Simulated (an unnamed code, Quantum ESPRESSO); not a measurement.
## TlBi2 (P6/mmm): electron–phonon coupling with Quantum ESPRESSO

Aim: mode couplings and λ of TlBi2 (P6/mmm) by double-delta sums in Quantum ESPRESSO. The first relaxation steps of the session are not shown, so no cell shown is the starting entry, unless a step says so.

Method: DFT PBEsol, scalar-relativistic, plane waves, PAW, in the first sound run; inputs show where later runs differ, in the unnamed code and Quantum ESPRESSO 7.5.

### Step 1. The cell after earlier relaxation steps

The structure is hexagonal, space group P6/mmm (No. 191). The conventional cell has a = 5.622 Å, b = 5.622 Å, c = 3.348 Å, α = 90.00°, β = 90.00°, γ = 120.00°. Nearest to Tl lie 2 Tl at 3.35 Å and 12 Bi at 3.65 Å. Nearest to Bi lie 5 Bi at 3.25 to 3.35 Å and 6 Tl at 3.65 Å. Farther neighbours are not listed.

As a file:

```cif
data_structure
_symmetry_space_group_name_H-M 'P 1'
_symmetry_Int_Tables_number 1
_cell_length_a 5.6220
_cell_length_b 5.6220
_cell_length_c 3.3477
_cell_angle_alpha 90.000
_cell_angle_beta 90.000
_cell_angle_gamma 120.000
_cell_volume 91.63
loop_
_atom_site_label
_atom_site_type_symbol
_atom_site_fract_x
_atom_site_fract_y
_atom_site_fract_z
_atom_site_occupancy
Tl1 Tl 0.00000 0.00000 0.00000 1
Bi2 Bi 0.66667 0.33333 0.50000 1
Bi3 Bi 0.33333 0.66667 0.50000 1
```

### Step 2. Relaxing tightly for phonons

Phonons are second derivatives about the minimum, so the remaining forces must be small: the thresholds are tightened. Earlier relaxation steps are not shown.

Input file input.yaml:

```yaml
crystal:
  lattice:
    - [5.6219568727, 0.0, 0.0]
    - [-2.8109784363, 4.8687574707, 0.0]
    - [0.0, 0.0, 3.347698077]
  atoms:
    - { symbol: Tl, position: [0.0, 0.0, 0.0] }
    - { symbol: Bi, position: [0.6666666667, 0.3333333333, 0.5] }
    - { symbol: Bi, position: [0.3333333333, 0.6666666667, 0.5] }
kpoints:
  mp_grid: { grid: [6, 6, 8] }
hamiltonian:
  xc: pbesol
scf:
  occupations: { method: methfessel_paxton, width: 0.2 }
output:
  forces: true
  stress: true
  eigenvalues: true
relax:
  adjacent_minimum: "off"
  f_tol: 0.001
  max_steps: 60
  cell: { stress_tol: 0.01 }
```

Run with:

```bash
$ dft run input.yaml --threads 8 --pin off --max-ram 16384MiB --backend cpu --events-out ev --progress --plain --runs-dir out
```

Numbers of over 12 decimals in the logs are rounded to 6 here.

The log of the run:

```text
[the first part of the log is left out]
  E_paw        = -31035.547469  (= ΣΔE_a)
  E_vpaw       = -846.681744  (= ΣTr[D̂ρ^β])
  E_aug_tail   = -0.000880  (compensation charges beyond the density's cutoff)
  E_ewald      = -4099.219869
  E_core_change = 0.217769  (= ΣΔE_core)
  E_smearing   = -0.001969  (= −TS)
  E_closure    = 0.000000  (closes the sum)
  Σ components = -35779.763959   (vs F -35779.763959, Δ=0.00e0)
--- Forces (eV/Å), atoms counted from 1 ---
  atom   1  Tl    -0.00000000     0.00000000     0.00000000
  atom   2  Bi    -0.00000000     0.00000000     0.00000000
  atom   3  Bi     0.00000000    -0.00000000     0.00000000
  max |Σ_I F_I| component: 5.55e-17 eV/Å
--- Stress (GPa, compression-positive) ---
        0.000698       0.000000       0.000000
        0.000000       0.000698      -0.000000
        0.000000      -0.000000       0.000971
  P = ⅓ Tr σ = 0.0008 GPa (0.008 kbar)
--- Band table (eV; the first three rows and the last of 35) ---
  k-point 0: bands = ["-11.9363", "-11.8399", "-11.8399", "-11.8226", "-11.7553", "-11.7553", "-11.7454", "-11.7454", "-11.6968", "-11.6968", "-2.0281", "-0.6927", "-0.3858", "-0.3858", "-0.2131", "-0.2131", "1.1737", "5.0290", "7.7782", "7.7782", "9.0611", "9.0611", "13.3668", "16.7475", "17.7215", "17.9126"]
  k-point 1: bands = ["-11.9054", "-11.8388", "-11.8388", "-11.7888", "-11.7669", "-11.7669", "-11.7445", "-11.7445", "-11.7064", "-11.7064", "-1.8449", "-0.5980", "-0.3762", "-0.3762", "-0.2559", "-0.2559", "1.3426", "5.1465", "7.9477", "7.9477", "9.3208", "9.3208", "11.6568", "14.9715", "17.7191", "17.7191"]
  k-point 2: bands = ["-11.8362", "-11.8362", "-11.8307", "-11.7948", "-11.7948", "-11.7424", "-11.7424", "-11.7292", "-11.7292", "-11.7069", "-1.3273", "-0.3693", "-0.3561", "-0.3561", "-0.3533", "-0.3533", "1.8197", "5.3929", "8.4107", "8.4107", "9.4148", "10.0732", "10.0732", "12.2563", "14.9758", "16.5283"]
  k-point 34: bands = ["-11.9026", "-11.8438", "-11.8159", "-11.8159", "-11.7988", "-11.7988", "-11.7537", "-11.6634", "-11.6254", "-11.6254", "-0.5931", "-0.5931", "-0.3257", "-0.3257", "-0.0732", "1.1645", "1.1645", "6.3001", "7.2208", "7.2455", "7.2455", "11.6763", "11.6763", "12.3736", "14.3099", "14.3099"]
--- Relaxed structure (3 steps of the walk, 3 accepted, 1 SCFs on fresh bases) ---
  F+E_penalty+E_count = -35779.76395881 eV   max|allowed force component| = 1.234e-16 eV/Å   (the final SCF, on the basis selected at the relaxed cell)
  cell:  # Å, volume = 91.6693 Å³
    - [5.625686, -2.888665998996227e-11, 0.0]
    - [-2.812843, 4.871987, 0.0]
    - [0.0, 0.0, 3.344583]
  atoms:
    - { symbol: Tl, position: [0, 0, 0.0] }
    - { symbol: Bi, position: [0.666667, 0.333333, 0.500000] }
    - { symbol: Bi, position: [0.333333, 0.666667, 0.500000] }
```

Elapsed: 2.9 s, on 8 threads of Arm Neoverse V2, shared host; peak memory 0.51 GiB.

Little changed from the start: no atom moved by 0.005 Å and no cell edge by 0.1 %.

This step gave:

- pressure: 7.89e-4 GPa
- volume per atom: 30.56 Å³
- metallic on mesh: yes
- gap on the k-mesh: 0 eV

The largest force is now zero by symmetry and the largest stress component 9.7e-4 GPa, small enough for phonons.

### Step 3. Deformation potentials: PseudoDojo files, cutoff 897.976 eV, Fermi–Dirac smearing of 0.1 eV

The exported deformation potentials allow the same Gaussian double-delta sums that other programs print.

This step: DFT PBEsol, scalar-relativistic, plane waves, PseudoDojo norm-conserving pseudopotentials (unnamed code).

Input file input.yaml:

```yaml
crystal:
  lattice:
    - [5.6256862913, 0.0, 0.0]
    - [-2.8128431456, 4.871987242, 0.0]
    - [0.0, 0.0, 3.344583384]
  atoms:
    - { symbol: Tl, position: [0.0, 0.0, 0.0] }
    - { symbol: Bi, position: [0.6666666667, 0.3333333333, 0.5] }
    - { symbol: Bi, position: [0.3333333333, 0.6666666667, 0.5] }
kpoints:
  mp_grid: { grid: [4, 4, 6] }
hamiltonian:
  xc: pbesol
  pseudopotentials: { kind: nc, accuracy: standard }
scf:
  occupations: { method: fermi_dirac, width: 0.1 }
  n_extra_bands: 18
output:
  eigenvalues: true
basis:
  ecutwfc: 897.976
phonons:
  method: dfpt
  qmesh: [2, 2, 2]
  temperatures: { t_max: 1000, t_step: 50 }
  qpath:
    path:
      - [[0.0, 0.0, 0.0], [0.5, 0.0, 0.0], [0.33333333, 0.33333333, 0.0], [0.0, 0.0, 0.0], [0.0, 0.0, 0.5], [0.5, 0.0, 0.5], [0.33333333, 0.33333333, 0.5], [0.0, 0.0, 0.5]]
      - [[0.5, 0.0, 0.5], [0.5, 0.0, 0.0]]
      - [[0.33333333, 0.33333333, 0.5], [0.33333333, 0.33333333, 0.0]]
    npoints: 10
  electron_phonon_deformation_potentials: { window_half_width: 2.5 }
```

The log of the run:

```text
[...]
Crystal: 3 atoms, lattice volume = 91.669 Å³
Basis set: ecut = 897.976 eV, 5591 PW (Γ), exchange–correlation on 120×120×72 points (8 copies of the dense FFT grid, shifted against one another)
Bands: 40, of which v1, the nominal top of the filled ones, is band 22 counted from 1 (21 counted from 0)
Symmetry: 24 space group operations
k-points: 16 of 96
[...]
SCF iter   1: F=—  HF=-6096.991903 eV  |F-HF|=—  |Δ(HF+E_count)|=         —  Δρ=1.83e-2  dr2=9.51e-1  ethr=3.10e-3  ⟨swp⟩=7.4  Hψ=3107  notcnv=0  defer=87
[...]
SCF iter  10: F=-6096.670210 eV  HF=-6096.670210 eV  |F-HF|=1.82e-12  |Δ(HF+E_count)|=  1.27e-11  Δρ=4.75e-8  dr2=1.92e-12  ethr=1.00e-12  ⟨swp⟩=17.3  Hψ=4665  notcnv=0
SCF 1 converged in 10 iterations: F = -6096.670210 eV  dr2 = 1.92e-12
phonons: the bands overlap, so this run is a metal and interpolates without the dipole-dipole term. If the crystal is really an insulator or semiconductor, its LO-TO splitting is missing
NSCF: frozen V_eff on 16 k-points
[...]
DFPT response loops at q = (0, 0, 0) (fractional): preconditioner auto → Kerker (q_TF=auto, 2.405 Å⁻¹) (partly filled bands, converged f_vac=0.000); β = 1.00, the filter's whole step (`scf.mixing.beta` (0.50) is not read by the response loops under this deck's `scf.mixing.preconditioner`; to damp them name `kerker` or `kerker_dos`, under which they read `scf.mixing.beta`, and type it under 1.00, their step now; both keys bind the ground state too); Anderson in place of MSR1; while a model of the screening serves, it and β = 1 on shorter waves in the place of filter and β
[...]
SCF converged after 10 iterations
Free energy (F): -6096.670210 eV
[...]
Internal energy: -6096.588489 eV  (E = F + TS)
E sigma→0 (E₀):  -6096.629349 eV
Entropy (-TS):   -0.081721 eV (-27.240 meV/atom)
Fermi energy:    11.296354 eV
[...]
--- Band table (eV; the first three rows and the last of 16) ---
  k-point 0: bands = [... 18 lower, 8.0383, 8.0383, 9.2976, 9.2976, 13.6248, 17.0030, 17.9732, 18.1401, ... 14 higher]
  k-point 1: bands = [... 18 lower, 8.3354, 8.3354, 9.7558, 9.7558, 11.0986, 14.3142, 17.2048, 17.6904, ... 14 higher]
  k-point 2: bands = [... 18 lower, 8.8634, 9.0661, 9.0661, 10.9861, 11.0540, 11.0540, 13.2937, 15.5309, ... 14 higher]
  k-point 15: bands = [... 18 lower, 7.5692, 7.7533, 8.1040, 11.0381, 11.4420, 13.7253, 14.0165, 14.5621, ... 14 higher]
--- Phonons (Γ-DFPT): 4 representative perturbations + reference (Σ response iterations 20) ---
  ASR residual: 3.938e-5 → 0.000e0 eV/Å²; symmetrization residual: 1.029e-7 eV/Å²
  ASR residual per site (eV/Å²): 2.51e-5 3.94e-5 3.94e-5
  Γ frequencies (cm⁻¹): 0.00 0.00 0.00 28.81 32.20 35.44 35.44 46.87 46.87
--- Phonons (arbitrary-q DFPT): 4 irreducible q on the 2×2×2 mesh ---
  q = [0.0000, 0.0000, 0.0000] (star 1, of the zone-centre solve; hermiticity 2.05e-7, symmetrization 1.07e-9): -0.00 0.00 0.00 28.81 32.20 35.44 35.44 46.87 46.87
  q = [0.0000, 0.0000, -0.5000] (star 1, 4 solved perturbations in 76 linear systems a pass and spin channel, the states on 16 of 96 k-point pairs; hermiticity 2.03e-8, symmetrization 1.01e-8): 31.27 31.27 39.25 39.25 40.76 69.39 73.34 73.92 73.92
[...]
sum rule: each row above includes the acoustic sum rule's correction from the zone centre's row sums; it moved no ω² by more than (0.23 cm⁻¹)²
  mesh force constants: q→R imaginary residual 1.90e-17; ASR residual 3.938e-5 → 0.000e0 eV/Å²; symmetrization residual 9.168e-16 eV/Å²
  interpolated dispersion: 93 rows × 9 modes
  density of states and harmonic sums: on the 14×14×18 q-mesh, interpolated from the force constants of a 2×2×2 supercell (no non-analytic term)
  largest difference from the sums on the solved wave vectors: F 1.41e-1 eV, S 1.82e-4 and C_V 4.11e-5 eV/K
  zero-point energy: 0.022889 eV/cell   skipped modes (ω ≤ 0): 67, of them read as no rigid motion or as one in doubt: 64 (2.764e-1 modes/cell left out, lowest -31.52 cm⁻¹)   left out of the sums: 3.08e-2 of the cell's modes: C_V's classical limit lies that fraction below 3 k_B per atom; for a crystal, a wire or a layer, F and S can be off by more, and a phonons.interpolated_qmesh denser along its periods is the remedy for the sampling
Electron–phonon deformation potentials of 4 wavevectors written to <dir>
```

The job ended after 59 s (8 threads; peak memory 3 GiB; 7 min of CPU time).

The column dr2 measures how far the density is from self-consistency, as an energy; F and HF (Harris–Foulkes) agree once it is small.

Numbers from this step:

* share of imaginary modes in the plain interpolation between solved wavevectors: 0.0288
* highest frequency, solved or plainly interpolated: 73.92 cm⁻¹

Allen's double-delta sum on the run's k mesh, delta = exp(-(x/sigma)^2)/(sigma sqrt(pi)); at the zone centre the sum is no linewidth. Double-delta sums:

| q1 | q2 | q3 | star | mode | omega (meV) | lambda_q, sigma 0.05 eV | lambda_q, sigma 0.1 eV | lambda_q, sigma 0.2 eV | lambda_q, sigma 0.3 eV | lambda_q, sigma 0.4 eV | half width at sigma 0.2 (meV) | <D²> at sigma 0.2 ((eV/Å)²) | nesting at sigma 0.2 (1/eV²) |
| --- | --- | --- | --- | --- | --- | --- | --- | --- | --- | --- | --- | --- | --- |
| 0 | 0 | 0 | 1 | 1 | -1.01e-7 | - | - | - | - | - | 1.26e-4 | 0.001843 | 3.249 |
| 0 | 0 | 0 | 1 | 2 | 4.10e-8 | - | - | - | - | - | 1.26e-4 | 0.001843 | 3.249 |
| 0 | 0 | 0 | 1 | 3 | 4.69e-8 | - | - | - | - | - | 1.26e-4 | 0.001843 | 3.249 |
| 0 | 0 | 0 | 1 | 4 | 3.571 | 1.03e-25 | 1.46e-20 | 1.70e-7 | 2.44e-5 | 1.66e-4 | 8.46e-9 | 1.23e-7 | 3.249 |
| 0 | 0 | 0 | 1 | 5 | 3.993 | 0.8686 | 0.3797 | 0.1735 | 0.1975 | 0.1968 | 0.01078 | 0.1573 | 3.249 |
| 0 | 0 | 0 | 1 | 6 | 4.393 | 1.16e-5 | 0.195 | 0.5503 | 0.4774 | 0.4136 | 0.04141 | 0.6039 | 3.249 |
| 0 | 0 | 0 | 1 | 7 | 4.393 | 1.16e-5 | 0.195 | 0.5503 | 0.4774 | 0.4136 | 0.04141 | 0.6039 | 3.249 |
| 0 | 0 | 0 | 1 | 8 | 5.812 | 3.393 | 1.862 | 1.637 | 1.321 | 1.106 | 0.2156 | 3.144 | 3.249 |
| 0 | 0 | 0 | 1 | 9 | 5.812 | 3.393 | 1.862 | 1.637 | 1.321 | 1.106 | 0.2156 | 3.144 | 3.249 |
| 0 | 0 | -0.5 | 1 | 1 | 3.877 | 3.96e-17 | 1.50e-4 | 0.02549 | 0.04484 | 0.06025 | 0.001494 | 0.1738 | 0.4074 |
| 0 | 0 | -0.5 | 1 | 2 | 3.877 | 3.96e-17 | 1.50e-4 | 0.02549 | 0.04484 | 0.06025 | 0.001494 | 0.1738 | 0.4074 |
| 0 | 0 | -0.5 | 1 | 3 | 4.867 | 6.98e-13 | 6.31e-4 | 0.102 | 0.1856 | 0.1973 | 0.009422 | 1.096 | 0.4074 |
| 0 | 0 | -0.5 | 1 | 4 | 4.867 | 6.98e-13 | 6.31e-4 | 0.102 | 0.1856 | 0.1973 | 0.009422 | 1.096 | 0.4074 |
| 0 | 0 | -0.5 | 1 | 5 | 5.053 | 8.80e-23 | 2.86e-5 | 0.0728 | 0.1916 | 0.2326 | 0.007247 | 0.843 | 0.4074 |
| 0 | 0 | -0.5 | 1 | 6 | 8.603 | 3.42e-24 | 1.95e-8 | 1.45e-4 | 0.002015 | 0.007419 | 4.19e-5 | 0.004878 | 0.4074 |
| 0 | 0 | -0.5 | 1 | 7 | 9.093 | 1.52e-13 | 6.47e-5 | 0.007627 | 0.01528 | 0.01939 | 0.002458 | 0.2859 | 0.4074 |
| 0 | 0 | -0.5 | 1 | 8 | 9.164 | 4.67e-13 | 2.08e-4 | 0.03813 | 0.08195 | 0.1057 | 0.01248 | 1.452 | 0.4074 |
| 0 | 0 | -0.5 | 1 | 9 | 9.164 | 4.67e-13 | 2.08e-4 | 0.03813 | 0.08195 | 0.1057 | 0.01248 | 1.452 | 0.4074 |
| 0 | -0.5 | 0 | 3 | 1 | -3.908 | - | - | - | - | - | 0.1944 | 4.892 | 1.883 |
| 0 | -0.5 | 0 | 3 | 2 | 2.314 | 1.00e-6 | 0.0266 | 0.1479 | 0.2199 | 0.2658 | 0.003088 | 0.07771 | 1.883 |
| 0 | -0.5 | 0 | 3 | 3 | 2.5 | 1.81e-14 | 3.18e-4 | 0.06082 | 0.1049 | 0.1353 | 0.001482 | 0.03731 | 1.883 |
| 0 | -0.5 | 0 | 3 | 4 | 3.365 | 2.36e-9 | 0.007692 | 0.07003 | 0.08738 | 0.08915 | 0.003091 | 0.07781 | 1.883 |
| 0 | -0.5 | 0 | 3 | 5 | 3.889 | 4.75e-17 | 1.06e-5 | 0.01968 | 0.0526 | 0.06781 | 0.00116 | 0.02921 | 1.883 |
| 0 | -0.5 | 0 | 3 | 6 | 4.451 | 2.27e-7 | 0.01042 | 0.1576 | 0.217 | 0.2143 | 0.01217 | 0.3063 | 1.883 |
| 0 | -0.5 | 0 | 3 | 7 | 5.829 | 4.99e-7 | 0.04399 | 0.5133 | 0.6903 | 0.6998 | 0.068 | 1.712 | 1.883 |
| 0 | -0.5 | 0 | 3 | 8 | 6.442 | 0.6438 | 0.2949 | 0.1952 | 0.1782 | 0.1604 | 0.03158 | 0.7949 | 1.883 |
| 0 | -0.5 | 0 | 3 | 9 | 8.149 | 0.3787 | 0.2084 | 0.2103 | 0.1806 | 0.1637 | 0.05444 | 1.37 | 1.883 |
| 0 | -0.5 | -0.5 | 3 | 1 | 2.855 | 2.37e-7 | 0.03384 | 0.3256 | 0.3172 | 0.2748 | 0.01035 | 0.4797 | 1.022 |
| 0 | -0.5 | -0.5 | 3 | 2 | 3.229 | 2.78e-8 | 0.01338 | 0.4446 | 0.634 | 0.6226 | 0.01807 | 0.8378 | 1.022 |
| 0 | -0.5 | -0.5 | 3 | 3 | 4.295 | 3.38e-10 | 6.81e-4 | 0.053 | 0.07749 | 0.08174 | 0.003812 | 0.1767 | 1.022 |
| 0 | -0.5 | -0.5 | 3 | 4 | 5.341 | 8.97e-8 | 0.01486 | 0.3319 | 0.5044 | 0.5049 | 0.03692 | 1.711 | 1.022 |
| 0 | -0.5 | -0.5 | 3 | 5 | 6.503 | 5.76e-8 | 0.008198 | 0.09019 | 0.1492 | 0.1779 | 0.01487 | 0.6893 | 1.022 |
| 0 | -0.5 | -0.5 | 3 | 6 | 6.741 | 3.10e-9 | 0.001264 | 0.03172 | 0.04361 | 0.05689 | 0.005618 | 0.2604 | 1.022 |
| 0 | -0.5 | -0.5 | 3 | 7 | 7.312 | 6.99e-9 | 9.89e-4 | 0.009593 | 0.01651 | 0.02398 | 0.002 | 0.0927 | 1.022 |
| 0 | -0.5 | -0.5 | 3 | 8 | 8.346 | 1.27e-7 | 0.01831 | 0.1862 | 0.2001 | 0.1896 | 0.05055 | 2.344 | 1.022 |
| 0 | -0.5 | -0.5 | 3 | 9 | 8.764 | 5.43e-8 | 0.008053 | 0.09396 | 0.1133 | 0.1133 | 0.02814 | 1.304 | 1.022 |

Among the solved wavevectors the lowest mode, translations apart, is -31.5 cm⁻¹, imaginary.

(Continued in part 2 of 3.)

[Logs are printed without paths, hosts, clocks, repeated set-up lines and the standing remarks that a program may print on its own settings, such as how far it seeks lower states.]

[Hosts, paths, dates, database ids (printed as entryN), source tags and the programs' standing remarks are cut or masked in the printed files.]
